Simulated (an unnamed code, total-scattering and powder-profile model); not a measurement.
# Na3V: G(r) from the structure

Space group Fm-3m (no. 225), a = 7.6995 Å.

| site | atom | x | y | z |
| --- | --- | --- | --- | --- |
| 4a | V | 0 | 0 | 0 |
| 8c | Na | 1/4 | 1/4 | 3/4 |
| 4b | Na | 1/2 | 0 | 0 |

A made-up structure: cell and coordinates come from a PBEsol relaxation of a made-up starting structure.

G(r) = 4πr[ρ(r) − ρ₀] is calculated in real space: each pair gives a Gaussian of variance (Ui + Uj)(1 − δ₂/r² + Qbroad²r²) and weight bi bj/⟨b⟩², damped by exp(−(Qdamp r)²/2) and cut at Qmax. Settings: neutron weights, Uiso V 0.004, Na 0.0058 Å², Qmax 25 Å⁻¹, Qdamp 0.02 Å⁻¹, Qbroad 0 Å⁻¹, δ₂ 1 Å², r up to 20.0 Å.

Predict G(r) up to 20 Å.

| maximum (Å) | G (Å⁻²) | heaviest pairs near it |
| --- | --- | --- |
| 3.33 | 6.3 | Na–Na 3.334 Å, 5.3 per Na on average |
| 3.85 | 3.3 | Na–Na 3.850 Å, 4 per Na on average |

Weights bi bj/⟨b⟩² an atom pair: V–V 0.02, V–Na -0.20, Na–Na 1.91.

Pairs of V with the other elements have negative weight and lower G where they fall.

Maxima of clear prominence from the shortest distance on, r in Å (G in Å⁻²): 3.33 (6.3), 3.85 (3.3), 5.44 (9.4), 6.39 (9.0), 7.70 (0.7), 8.48 (7.0), 9.43 (9.3), 10.00 (5.6), 10.89 (1.0), 11.44 (11.4), 12.18 (5.0), 12.70 (3.8), 13.33 (-2.6), 13.78 (7.7), 14.41 (10.9), 14.78 (8.4), 15.84 (5.3), 16.33 (4.3), 16.70 (5.9), 17.57 (10.8), 18.08 (-0.9), 18.35 (0.2), 19.18 (6.5), 19.64 (10.4), 19.93 (6.3).

```text
 0.90  -0.41   1.00  -0.44   1.10  -0.48   1.20  -0.55
 1.30  -0.55   1.40  -0.63   1.50  -0.65   1.60  -0.70
 1.70  -0.77   1.80  -0.77   1.90  -0.86   2.00  -0.87
 2.10  -0.92   2.20  -0.99   2.30  -0.98   2.40  -1.09
 2.50  -1.08   2.60  -1.15   2.70  -1.20   2.80  -1.20
 2.90  -1.32   3.00  -1.23   3.10  -0.79   3.20   2.04
 3.30   5.99   3.40   4.92   3.50   0.69   3.60  -1.02
 3.70   0.25   3.80   2.81   3.90   2.81   4.00   0.04
 4.10  -1.50   4.20  -1.82   4.30  -1.91   4.40  -1.89
 4.50  -2.02   4.60  -1.97   4.70  -2.09   4.80  -2.10
 4.90  -2.12   5.00  -2.25   5.10  -2.09   5.20  -1.55
 5.30   2.44   5.40   8.47   5.50   7.92   5.60   1.63
 5.70  -1.95   5.80  -2.38   5.90  -2.67   6.00  -2.56
 6.10  -2.30   6.20  -0.05   6.30   6.07   6.40   8.95
 6.50   4.98   6.60   1.72   6.70   0.84   6.80  -1.15
 6.90  -2.70   7.00  -2.97   7.10  -3.12   7.20  -3.14
 7.30  -3.15   7.40  -3.18   7.50  -2.53   7.60  -0.62
 7.70   0.74   7.80  -0.66   7.90  -2.81   8.00  -3.33
 8.10  -3.29   8.20  -1.71   8.30   2.91   8.40   6.44
 8.50   6.99   8.60   6.16   8.70   2.47   8.80  -2.03
 8.90  -3.65   9.00  -3.86   9.10  -3.83   9.20  -2.67
 9.30   2.44   9.40   8.75   9.50   6.76   9.60  -0.39
 9.70  -3.43   9.80  -2.44   9.90   2.04  10.00   5.57
10.10   2.20  10.20  -2.60  10.30  -4.15  10.40  -4.55
10.50  -4.46  10.60  -4.42  10.70  -3.43  10.80  -0.46
10.90   0.92  11.00  -1.24  11.10  -3.64  11.20  -1.79
11.30   5.09  11.40  10.93  11.50   9.90  11.60   3.95
11.70  -1.75  11.80  -4.47
```
(pairs of r in Å and G in Å⁻²)

Partial contributions at the maxima (each with its share of the baseline):

| r (Å) | V-V | V-Na | Na-Na |
| --- | --- | --- | --- |
| 3.30 | 0.0 | -0.8 | 6.8 |
| 3.90 | 0.0 | -0.4 | 3.3 |
| 5.40 | 0.0 | 0.2 | 8.2 |
| 6.40 | 0.0 | -1.3 | 10.2 |
| 7.70 | 0.0 | 0.3 | 0.5 |
| 8.50 | 0.0 | -1.0 | 8.0 |
| 9.40 | 0.0 | 0.3 | 8.4 |
| 10.00 | 0.0 | -0.9 | 6.5 |
| 10.90 | 0.0 | 0.4 | 0.5 |
| 11.40 | 0.0 | -1.6 | 12.5 |
| 12.20 | 0.0 | 0.4 | 4.3 |
| 12.70 | 0.0 | -0.7 | 4.6 |

Cost of the run (unnamed code, cell relaxation, PBEsol, spin-polarised, Na3V, 4 atoms, k-mesh 6×6×6, cutoff 420 eV): 3.4 s of wall time on 4 threads of Intel Xeon 6975P-C (Granite Rapids), shared host.

[Logs are printed without paths, hosts, clocks, repeated set-up lines and the standing remarks that a program may print on its own settings, such as how far it seeks lower states.]

[A formula made up here can match a known compound.]
